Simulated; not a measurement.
# Stack of 2H-MoSe2 under 2H-VSSe, unshifted in a perpendicular field

Aim: how the stack of 2H-MoSe2 under 2H-VSSe, unshifted screens a field along its normal, and what the field does to its bands. A positive field points along +c.

Program: an electronic-structure code. Level of theory: plane-wave DFT, PBE-D3(BJ), built-in PAW, in the first sound run; inputs show where later runs differ. Results are calculated unless marked as measured.

Most raw output is cut from this account.

**1. The starting structure**

The cell holds 6 atoms: 3 Se, 1 Mo, 1 V and 1 S. Cell: a = 3.285 Å, b = 3.285 Å, c = 50.997 Å, α = 90.0°, β = 90.0°, γ = 120.0°. Regions: layer 1: 2H-MoSe2, 3 atoms (2 Se and 1 Mo); layer 2: 2H-VSSe, 3 atoms (1 Se, 1 V and 1 S). Vacuum lies along c.

**2. Relaxing the slab**

The starting cell is a guess, so the in-plane lattice and the atoms are relaxed first, with the slab cut off from its images along the normal.

The input, input.yaml:

```yaml
crystal:
  lattice:
    - [3.285, 0.0, 0.0]
    - [-1.6425, 2.8448934514, 0.0]
    - [0.0, 0.0, 50.9971564625]
  atoms:
    - { symbol: Se, position: [0.3333333333, 0.6666666667, 0.4019831971] }
    - { symbol: Mo, position: [0.0, 0.0, 0.4366033987] }
    - { symbol: Se, position: [0.3333333333, 0.6666666667, 0.4712236003] }
    - { symbol: Se, position: [0.3333333333, 0.6666666667, 0.5320113033] }
    - { symbol: V, position: [0.0, 0.0, 0.5672178131], spin: 1.0 }
    - { symbol: S, position: [0.3333333333, 0.6666666667, 0.5980168029] }
  periodic: [true, true, false]
magnetization:
  spin_polarized: true
kpoints:
  mp_grid: { grid: [12, 12, 1] }
hamiltonian:
  xc: pbe
  dispersion: d3bj
scf:
  occupations: { method: fermi_dirac, width: 0.05 }
  convergence: { dr2_threshold: 1.0e-09 }
relax:
  f_tol: 0.004
  max_steps: 90
  cell: {}
output:
  write_potential: true
  write_density: true
  volumetric_format: npy
```

Launch:

```sh
$ dft run input.yaml --threads 4 --pin off --max-ram 12288MiB --backend cpu --events-out ev --progress --plain --runs-dir out
```

Elapsed: 3 min, on 4 threads of Intel Xeon Platinum 8488C (Sapphire Rapids), shared host; peak memory 1.4 GiB.

Relaxation path:

| step | energy less that of the first step (eV) | largest force component (eV/Å) | volume (Å³) |
| --- | --- | --- | --- |
| 1 | 0.0000 | 2.2653 | 476.59 |
| 2 | -0.5057 | 0.6351 | 474.06 |
| 3 | -0.5484 | 0.4812 | 470.50 |
| 4 | -0.5615 | 0.0989 | 467.97 |
| 5 | -0.5624 | 0.0126 | 466.52 |
| 6 | -0.5625 | 0.0040 | 466.43 |
| 7 | -0.5625 | 0.0001 | 466.43 |
| 8* | -0.5621 | 0.0001 | 466.43 |

Relaxation steps marked * repeat the geometry before them on a plane-wave basis chosen anew for their cell, so energy and pressure can jump there.

The run keeps the 6 symmetry operations that it works with, so distortions that break them were not tested.

| cell as run | before | after | change |
| --- | --- | --- | --- |
| a (Å) | 3.285 | 3.250 | -1.1 % |
| b (Å) | 3.285 | 3.250 | -1.1 % |

The atoms that moved most (Å, along periodic axes as changes of fractional coordinates times the final cell, across vacuum about the mean position):

| atom | dx | dy | dz | length |
| --- | --- | --- | --- | --- |
| Se4 | 0.000 | 0.000 | 0.305 | 0.305 |
| Se3 | 0.000 | 0.000 | -0.236 | 0.236 |
| V5 | 0.000 | 0.000 | 0.160 | 0.160 |
| Mo2 | 0.000 | 0.000 | -0.157 | 0.157 |
| Se1 | 0.000 | 0.000 | -0.078 | 0.078 |
| S6 | 0.000 | 0.000 | 0.006 | 0.006 |

The relaxed structure:

```xyz
6
Lattice="3.2498 0.0000 0.0000 -1.6249 2.8144 0.0000 0.0000 0.0000 50.9972" Properties=species:S:1:pos:R:3
Se    0.0000    1.8763   20.4222
Mo    0.0000    0.0000   22.1088
Se    0.0000    1.8763   23.7948
Se    0.0000    1.8763   27.4361
V     0.0000    0.0000   29.0867
S     0.0000    1.8763   30.5028
```

This step gave:

```yaml
energy_at_zero_smearing: -25184.3199 eV
total_moment: 0.9022 μB
site_moments: 7.92e-5, -8.30e-4, -1.90e-4, -0.05116, 0.7544, -0.005977 μB
```

Site moment by atom:

| atom | site moment (μB) |
| --- | --- |
| Se1 | 0.000 |
| Mo2 | -0.001 |
| Se3 | 0.000 |
| Se4 | -0.051 |
| V5 | 0.754 |
| S6 | -0.006 |

The lattice constant a goes from 3.285 to 3.250 Å.

**3. Atoms held, field 0**

A sawtooth potential applies the field, turning back in the middle of the vacuum. With the dipole correction the typed value is the field outside the slab. The induced dipole is small, so the SCF threshold is tight.

The cell differs from the one that the last finished run ended in (c 50.997 → 28.081 Å).

The input, input.yaml:

```yaml
crystal:
  lattice:
    - [3.2497753414, 0.0, 0.0]
    - [-1.6248876707, 2.8143880022, 0.0]
    - [0.0, 0.0, 28.0806164524]
  atoms:
    - { symbol: Se, position: [0.3333333333, 0.6666666667, 0.3205057843] }
    - { symbol: Mo, position: [0.0, 0.0, 0.3805671878] }
    - { symbol: Se, position: [0.3333333333, 0.6666666667, 0.4406114238] }
    - { symbol: Se, position: [0.3333333333, 0.6666666667, 0.5702826368], spin: -0.05 }
    - { symbol: V, position: [0.0, 0.0, 0.6290626368], spin: 0.75 }
    - { symbol: S, position: [0.3333333333, 0.6666666667, 0.6794942157], spin: -0.01 }
magnetization:
  spin_polarized: true
kpoints:
  mp_grid: { grid: [18, 18, 1] }
  band_path:
    path: [[0, 0, 0], [0.5, 0, 0], [0.33333333, 0.33333333, 0], [0, 0, 0]]
    npoints: 16
hamiltonian:
  xc: pbe
  dispersion: d3bj
scf:
  occupations: { method: fermi_dirac, width: 0.02585 }
  convergence: { dr2_threshold: 1.0e-10 }
efield:
  axis: 3
  dipole_correction: true
  ramp_position: 0.97
  ramp_width: 0.06
  amplitude: 0
output:
  dos: { projected: true, e_range: [-6, 5] }
  bader: true
  write_potential: true
  write_density: true
  volumetric_format: npy
  elf: true
```

The job ended after 55 s (4 threads; peak memory 1.4 GiB).

Numbers from this step:

```yaml
energy_at_zero_smearing: -25184.3217 eV
total_moment: 0.9379 μB
site_moments: 8.92e-5, -7.84e-4, -1.30e-4, -0.05348, 0.7818, -0.004892 μB
work_function_upper_face: 5.779 eV
work_function_lower_face: 5.199 eV
dipole_along_the_normal: -0.02933 e·Å
step_between_the_vacuum_levels: 0.5804 eV
```

Running mean over a fixed 2.8 Å (it still follows the layers) of the planar mean; the ramp of the sawtooth is left out. The electron's electrostatic potential energy less the Fermi level by z:

| z (Å) | electron's electrostatic potential energy less the Fermi level (eV) |
| --- | --- |
| 3.5 | 5.20 |
| 4.0 | 5.20 |
| 4.5 | 5.20 |
| 5.0 | 5.20 |
| 5.5 | 5.19 |
| 6.0 | 5.14 |
| 6.5 | 4.95 |
| 7.0 | 4.11 |
| 7.5 | 2.46 |
| 8.0 | 0.616 |
| 8.5 | -1.28 |
| 9.0 | -3.96 |
| 9.5 | -7.53 |
| 10.0 | -9.29 |
| 10.5 | -9.48 |
| 11.0 | -9.46 |
| 11.5 | -9.08 |
| 12.0 | -6.69 |
| 12.5 | -3.16 |
| 13.0 | -0.849 |
| 13.5 | 0.854 |
| 14.0 | 1.86 |
| 14.5 | 1.75 |
| 15.0 | 0.522 |
| 15.5 | -1.15 |
| 16.0 | -3.20 |
| 16.5 | -5.39 |
| 17.0 | -6.45 |
| 17.5 | -6.89 |
| 18.0 | -7.24 |
| 18.5 | -6.69 |
| 19.0 | -4.53 |
| 19.5 | -1.99 |
| 20.0 | 0.295 |
| 20.5 | 2.66 |
| 21.0 | 4.71 |
| 21.5 | 5.56 |
| 22.0 | 5.73 |
| 22.5 | 5.77 |
| 23.0 | 5.78 |
| 23.5 | 5.78 |
| 24.0 | 5.78 |
| 24.5 | 5.78 |
| 25.0 | 5.78 |

The density of states has structure finer than the step of the table below, so its rows give means over 0.2 eV, whole bins alone (the curve runs from -6 to 1.99 eV). Peaks (eV: height): total -5.01: 9.38, -3.99: 9.27, -3.63: 7.37, -3.52: 7.74, -1.37: 9.93, -0.40: 8.13, 1.86: 9.13; up -5.01: 4.70, -3.63: 4.71, -2.20: 4.86, -1.45: 4.96, -0.57: 5.25, -0.40: 6.26, 1.20: 6.33; down -5.01: 4.68, -3.99: 4.71, -3.52: 5.38, -1.37: 6.12, -1.01: 4.82, 1.88: 5.61, 1.97: 7.30.

Density of states against energy, zero at the Fermi level; means over each step; values in states/eV a cell:

| energy (eV) | total | up | down |
| --- | --- | --- | --- |
| -5.8 | 0.816 | 0.457 | 0.358 |
| -5.6 | 2.06 | 1.15 | 0.911 |
| -5.4 | 2.54 | 1.30 | 1.24 |
| -5.2 | 4.16 | 2.23 | 1.92 |
| -5.0 | 6.73 | 3.49 | 3.25 |
| -4.8 | 4.89 | 2.27 | 2.62 |
| -4.6 | 4.85 | 2.86 | 1.99 |
| -4.4 | 3.39 | 1.10 | 2.28 |
| -4.2 | 2.13 | 1.16 | 0.970 |
| -4.0 | 5.47 | 2.82 | 2.66 |
| -3.8 | 6.19 | 3.40 | 2.79 |
| -3.6 | 6.53 | 3.26 | 3.26 |
| -3.4 | 3.01 | 1.28 | 1.72 |
| -3.2 | 4.96 | 2.43 | 2.53 |
| -3.0 | 5.12 | 2.62 | 2.49 |
| -2.8 | 5.23 | 2.75 | 2.48 |
| -2.6 | 4.91 | 2.68 | 2.23 |
| -2.4 | 4.60 | 2.20 | 2.40 |
| -2.2 | 6.03 | 3.21 | 2.82 |
| -2.0 | 5.29 | 2.34 | 2.95 |
| -1.8 | 4.77 | 2.23 | 2.54 |
| -1.6 | 5.80 | 3.09 | 2.71 |
| -1.4 | 7.22 | 4.13 | 3.09 |
| -1.2 | 6.34 | 3.15 | 3.19 |
| -1.0 | 5.02 | 1.84 | 3.18 |
| -0.8 | 4.66 | 2.31 | 2.35 |
| -0.6 | 5.84 | 3.88 | 1.95 |
| -0.4 | 4.85 | 3.16 | 1.69 |
| -0.2 | 1.64 | 1.12 | 0.527 |
| 0.0 | 1.12 | 0.405 | 0.715 |
| 0.2 | 2.00 | 0 | 2.00 |
| 0.4 | 1.27 | 0 | 1.27 |
| 0.6 | 0.770 | 0.162 | 0.608 |
| 0.8 | 0.938 | 0.604 | 0.334 |
| 1.0 | 1.70 | 1.55 | 0.147 |
| 1.2 | 3.42 | 3.42 | 0 |
| 1.4 | 1.80 | 1.55 | 0.253 |
| 1.6 | 3.31 | 1.76 | 1.55 |
| 1.8 | 6.11 | 2.93 | 3.18 |

Projected DOS per atom over height of the atomic layer and energy from the Fermi level. Layers: Se Mo Se Se V S from below.

Ten even steps from '_' (0.00 states/eV) to '@' (2.40 states/eV), each cell a mean:
```
::@@::..@@..
__..__..==__
______..%%__
________--__
________++__
________--__
..++::__==..
::**::::==..
::--::**==--
--==--**====
====--::::::
==--==::====
::--::::==++
--==--::::==
------::..::
------==::++
----==--..--
..__..--::==
--::----::==
++==++::..::
::..::..__..
____________
```
Columns: height of the atomic layer (Å) from 9 to 19.1 (not evenly spaced); rows upwards: energy from the Fermi level (eV) from -5.96 to 1.96.

Projected DOS per atom, spin up over height of the atomic layer and energy from the Fermi level. Layers: Se Mo Se Se V S from below.

Ten even steps from '0' (0.00 states/eV) to '9' (1.93 states/eV), each cell a mean:
```
161131
000140
000190
000020
000000
000010
031051
141141
121221
221432
222111
222122
111133
222112
222101
222213
222212
000111
111213
333112
111100
000000
```
Columns: height of the atomic layer (Å) from 9 to 19.1 (not evenly spaced); rows upwards: energy from the Fermi level (eV) from -5.96 to 1.96.

Projected DOS per atom, spin down over height of the atomic layer and energy from the Fermi level. Layers: Se Mo Se Se V S from below.

Ten even steps from '_' (0.00 states/eV) to '@' (1.81 states/eV), each cell a mean:
```
..**....@@__
__..________
____________
________..__
________##__
________--__
..--..______
..==......__
..::..++::::
::--..--..::
::--::..::::
::::::..::::
..::....::--
::--::....::
::::::..__::
::::::--..==
::::--..__..
______::..--
....::::..::
------..__..
........____
____________
```
Columns: height of the atomic layer (Å) from 9 to 19.1 (not evenly spaced); rows upwards: energy from the Fermi level (eV) from -5.96 to 1.96.

Deep bands are left out, so band numbers here count from the lowest band kept and differ from the log's. Electronic bands along the path, in eV, zero at the Fermi level; # counts the bands kept:

| point | up #12 | up #13 | up #14 | up #15 | down #11 | down #12 | down #13 | down #14 |
| --- | --- | --- | --- | --- | --- | --- | --- | --- |
| Γ | -0.96 | -0.40 | 0.06 | 2.44 | -0.60 | -0.60 | -0.40 | 0.97 |
| halfway | -1.18 | -0.86 | -0.53 | 1.26 | -1.15 | -1.02 | -0.85 | 0.32 |
| M | -0.81 | -0.72 | -0.56 | 0.96 | -0.91 | -0.76 | -0.56 | 0.02 |
| halfway | -1.44 | -0.40 | -0.27 | 0.85 | -2.13 | -1.31 | -0.27 | 0.39 |
| K | -1.54 | -0.20 | -0.04 | 0.59 | -2.33 | -1.38 | -0.04 | 0.63 |
| halfway | -0.92 | -0.73 | -0.53 | 1.13 | -1.25 | -0.87 | -0.71 | 0.28 |
| Γ | -0.96 | -0.40 | 0.06 | 2.44 | -0.60 | -0.60 | -0.40 | 0.97 |

Spin density in the ca plane at fractional y = 0.667, with atoms of Se and S within 0.2 Å of it.

Ten even steps from '0' (-0.017 e/Å³) to '9' (0.066 e/Å³), each cell a mean:
```
22222222222222222222222222222222222211112249
22222222222222222222222222222222222221112249
22222222222222222222222222222222222211111236
22222222222222222222222222222222222111000023
22222222222222222222222222222222222111131012
22222222222222222222222222222222222111231011
22222222222222222222222222222222222111000023
22222222222222222222222222222222222211101236
```
Columns run along c (16.0 Å, from fractional 0.07 to 0.64 of the cell), rows up along a (3.2 Å). Atoms in or near the plane, at fractional coordinates: Se at (0.32, 0.33), Se at (0.44, 0.33), Se at (0.57, 0.33).

Electrostatic potential energy in the ca plane at fractional y = 0.667, with atoms of Se and S within 0.2 Å of it. With pseudopotentials it is smooth inside the atoms' cores, unlike the true potential.

Ten even steps from '0' (-18 eV) to '9' (7 eV), each cell a mean:
```
99999999999999999988886412578889999999888763
99999999999999999998886412578889999999888763
99999999999999999875566545665467999998645665
99999999999999999720004777630003899984000367
99999999999999998413411788502430699961242058
99999999999999998414411688503530699960353058
99999999999999999610104777620102799973010267
99999999999999999864356655664347899987434666
```
Columns run along c (16.0 Å, from fractional 0.07 to 0.64 of the cell; values clipped at the 3rd and 97th percentile), rows up along a (3.2 Å). Atoms in or near the plane, at fractional coordinates: Se at (0.32, 0.33), Se at (0.44, 0.33), Se at (0.57, 0.33).

ELF in the ca plane at fractional y = 0.667, with atoms of Se and S within 0.2 Å of it. It is the smooth field of the valence electrons, not physical close to the nuclei.

Ten even steps from '0' (0.00) to '9' (0.93), each cell a mean:
```
33312321233210000123332111123321000000000000
23212321233210000112332111122210000000000000
77632223577663102567775211467765310000000000
77763136777887205888777423788899752000000000
43664236643798316985357524762599974100000000
33664236632798316985257524751499974100000000
76763136777897205897677424787899852100000000
77642224677774102677776312578876420000000000
```
Columns run along c (16.0 Å, from fractional 0.31 to 0.88 of the cell), rows up along a (3.2 Å). Atoms in or near the plane, at fractional coordinates: Se at (0.32, 0.33), Se at (0.44, 0.33), Se at (0.57, 0.33), S at (0.68, 0.33).

The work function of the upper face is 5.78 eV.

**4. Single point, field 0.05 V/Å**

Changes to input.yaml since step 3:

```diff
@@ -30,6 +30,4 @@
   ramp_width: 0.06
-  amplitude: 0
+  amplitude: 0.05
 output:
-  dos: { projected: true, e_range: [-6, 5] }
-  bader: true
   write_potential: true
@@ -37,2 +35 @@
   volumetric_format: npy
-  elf: true
```

It took 43 s on 4 threads; peak memory 1.4 GiB.

The dipole is 6.8e-4 e·Å, 0.0300 e·Å from its value without field.

**5. Atoms held, field -0.05 V/Å**

Changes to input.yaml since step 4:

```diff
@@ -30,3 +30,3 @@
   ramp_width: 0.06
-  amplitude: 0.05
+  amplitude: -0.05
 output:
```

Run time: 42 s. Hardware: 4 threads; peak memory 1.4 GiB; 2.7 min of CPU time.

The dipole is -0.0596 e·Å, -0.0303 e·Å from its value without field.

**6. Atoms held, field 0.1 V/Å**

Changes to input.yaml since step 5:

```diff
@@ -28,5 +28,5 @@
   dipole_correction: true
-  ramp_position: 0.97
-  ramp_width: 0.06
-  amplitude: -0.05
+  ramp_position: 0.9555
+  ramp_width: 0.0837
+  amplitude: 0.1
 output:
```

Elapsed: 48 s, on 4 threads; peak memory 1.4 GiB.

The dipole is 0.0302 e·Å, 0.0595 e·Å from its value without field.

**7. Single point, field 0.2 V/Å**

Changes to input.yaml since step 6:

```diff
@@ -30,3 +30,3 @@
   ramp_width: 0.0837
-  amplitude: 0.1
+  amplitude: 0.2
 output:
```

The job ended after 47 s (4 threads; peak memory 1.3 GiB; 3 min of CPU time).

The dipole is 0.0875 e·Å, 0.117 e·Å from its value without field.

**8. Atoms held, field 0.3 V/Å**

Changes to input.yaml since step 7:

```diff
@@ -28,6 +28,8 @@
   dipole_correction: true
-  ramp_position: 0.9555
-  ramp_width: 0.0837
-  amplitude: 0.2
+  ramp_position: 0.9529
+  ramp_width: 0.0888
+  amplitude: 0.3
 output:
+  dos: { projected: true, e_range: [-6, 5] }
+  bader: true
   write_potential: true
@@ -35 +37,2 @@
   volumetric_format: npy
+  elf: true
```

Elapsed: 55 s, on 4 threads; peak memory 1.4 GiB; 3.6 min of CPU time.

The dipole is 0.144 e·Å, 0.173 e·Å from its value without field.

**9. Response, atoms held**

This step: plane-wave DFT, PBE-D3(BJ), built-in PAW; response to a field along the normal, atoms held.

The dipoles give the slope, and the difference of two potentials shows where the field is screened.

Numbers from this step:

```
equivalent conductor thickness p/(ε₀AE) : 11.85 Å
distance between the outer atoms        : 10.08 Å
```

The dipole of the cell by applied field:

| applied field (V/Å) | dipole of the cell (e·Å) |
| --- | --- |
| -0.050 | -0.0596 |
| 0.000 | -0.0293 |
| 0.050 | 6.8e-4 |
| 0.100 | 0.0302 |
| 0.200 | 0.0875 |
| 0.300 | 0.144 |

Table of total moment by applied field:

| applied field (V/Å) | total moment (μB) |
| --- | --- |
| -0.050 | 0.938 |
| 0.000 | 0.938 |
| 0.050 | 0.938 |
| 0.100 | 0.937 |
| 0.200 | 0.936 |
| 0.300 | 0.934 |

Local field over the applied field, running mean. From the potentials at -0.05 and 0.05 V/Å; running mean over 2.5 Å. The local field over applied field by z:

z (Å), local field over applied field and a bar:
```
      4.5      0.998 ##############################
      5.0      0.995 ##############################
      5.5      0.985 ##############################
      6.0      0.960 #############################
      6.5      0.899 ###########################
      7.0      0.783 #######################
      7.5      0.622 ###################
      8.0      0.446 #############
      8.5      0.275 ########
      9.0      0.145 ####
      9.5      0.075 ##
     10.0      0.038 #
     10.5      0.022 
     11.0      0.020 
     11.5      0.016 
     12.0      0.013 
     12.5      0.037 #
     13.0      0.070 ##
     13.5      0.098 ###
     14.0      0.111 ###
     14.5      0.107 ###
     15.0      0.086 ##
     15.5      0.054 #
     16.0      0.026 
     16.5      0.015 
     17.0      0.012 
     17.5      0.010 
     18.0      0.025 
     18.5      0.056 #
     19.0      0.133 ####
     19.5      0.274 ########
     20.0      0.453 #############
     20.5      0.631 ###################
     21.0      0.796 ########################
     21.5      0.911 ###########################
     22.0      0.966 #############################
     22.5      0.988 ##############################
     23.0      0.996 ##############################
     23.5      0.999 ##############################
```

Electrons, planar mean, per unit field. Table of induced electron density by z:

| z (Å) | induced electron density (e/Å³ per V/Å) |
| --- | --- |
| 4.5 | 7.5e-6 |
| 5.0 | 2.3e-5 |
| 5.5 | 6.8e-5 |
| 6.0 | 1.9e-4 |
| 6.5 | 5.1e-4 |
| 7.0 | 0.00127 |
| 7.5 | 0.00267 |
| 8.0 | 0.00350 |
| 8.5 | 0.00157 |
| 9.0 | 8.5e-4 |
| 9.5 | 3.4e-4 |
| 10.0 | -8.7e-4 |
| 10.5 | 7.2e-4 |
| 11.0 | 3.9e-4 |
| 11.5 | -1.3e-4 |
| 12.0 | -2.2e-4 |
| 12.5 | -1.5e-4 |
| 13.0 | -5.0e-4 |
| 13.5 | -7.6e-4 |
| 14.0 | -2.3e-4 |
| 14.5 | 4.2e-4 |
| 15.0 | 8.5e-4 |
| 15.5 | 3.8e-4 |
| 16.0 | 1.3e-4 |
| 16.5 | 1.9e-4 |
| 17.0 | -5.3e-4 |
| 17.5 | -2.7e-4 |
| 18.0 | 0.00110 |
| 18.5 | -6.7e-4 |
| 19.0 | -7.1e-4 |
| 19.5 | -0.00168 |
| 20.0 | -0.00382 |
| 20.5 | -0.00265 |
| 21.0 | -0.00117 |
| 21.5 | -4.3e-4 |
| 22.0 | -1.5e-4 |
| 22.5 | -5.0e-5 |
| 23.0 | -1.6e-5 |
| 23.5 | -4.8e-6 |

By hand: between -0.05 and 0.05 V/Å the dipole changes by 0.06028 e·Å, a slope of 0.6028 e·Å²/V. A perfect conductor of thickness t has p = ε₀AEt, so t = 180.95 × 0.6028 / 9.146 = 11.93 Å (e/ε₀ = 180.95 V·Å, A in Å²).

The induced dipole is that of a conductor 11.85 Å thick.

**10. Field on, atoms free, field 0.1 V/Å**

This step: plane-wave DFT, PBE-D3(BJ), built-in PAW.

Now the atoms may follow the field. A weak field makes forces of meV/Å to tens of meV/Å, so the force tolerance is set well below the usual one.

input.yaml, the sections that differ from step 8:

```yaml
kpoints:
  mp_grid: { grid: [12, 12, 1] }
efield:
  axis: 3
  dipole_correction: true
  ramp_position: 0.9555
  ramp_width: 0.0837
  amplitude: 0.1
relax:
  f_tol: 0.001
  max_steps: 60
output:
  write_potential: true
  write_density: true
  volumetric_format: npy
# crystal, magnetization, hamiltonian, scf: as in step 8
```

Wall time 48 s (4 threads); peak memory 0.93 GiB.

No atom moved by 0.005 Å in the relaxation.

Numbers from this step:

```
energy at zero smearing : -25184.3220 eV
total moment            : 0.9244 μB
site moments            : 8.24e-5, -7.36e-4, -1.85e-4, -0.05281, 0.7721, -0.005278 μB
dipole along the normal : 0.02996 e·Å
```

The relaxation took 4 steps and lowered the energy by 9.4e-6 eV; the largest force on the free atoms ends at 2.5e-4 eV/Å.

The dipole is 0.0300 e·Å, 0.0593 e·Å from its value without field.

[end of part 1 of 2]

[Logs are printed without paths, hosts, clocks, repeated set-up lines and the standing remarks that a program may print on its own settings, such as how far it seeks lower states.]

[Hosts, paths, dates, database ids (printed as entryN), source tags and the programs' standing remarks are cut or masked in the printed files.]

[Maps of the electrostatic potential energy from the program leave out the sawtooth potential of an applied field or a dipole correction, so their vacuum need not be flat; planar profiles and work functions include it.]
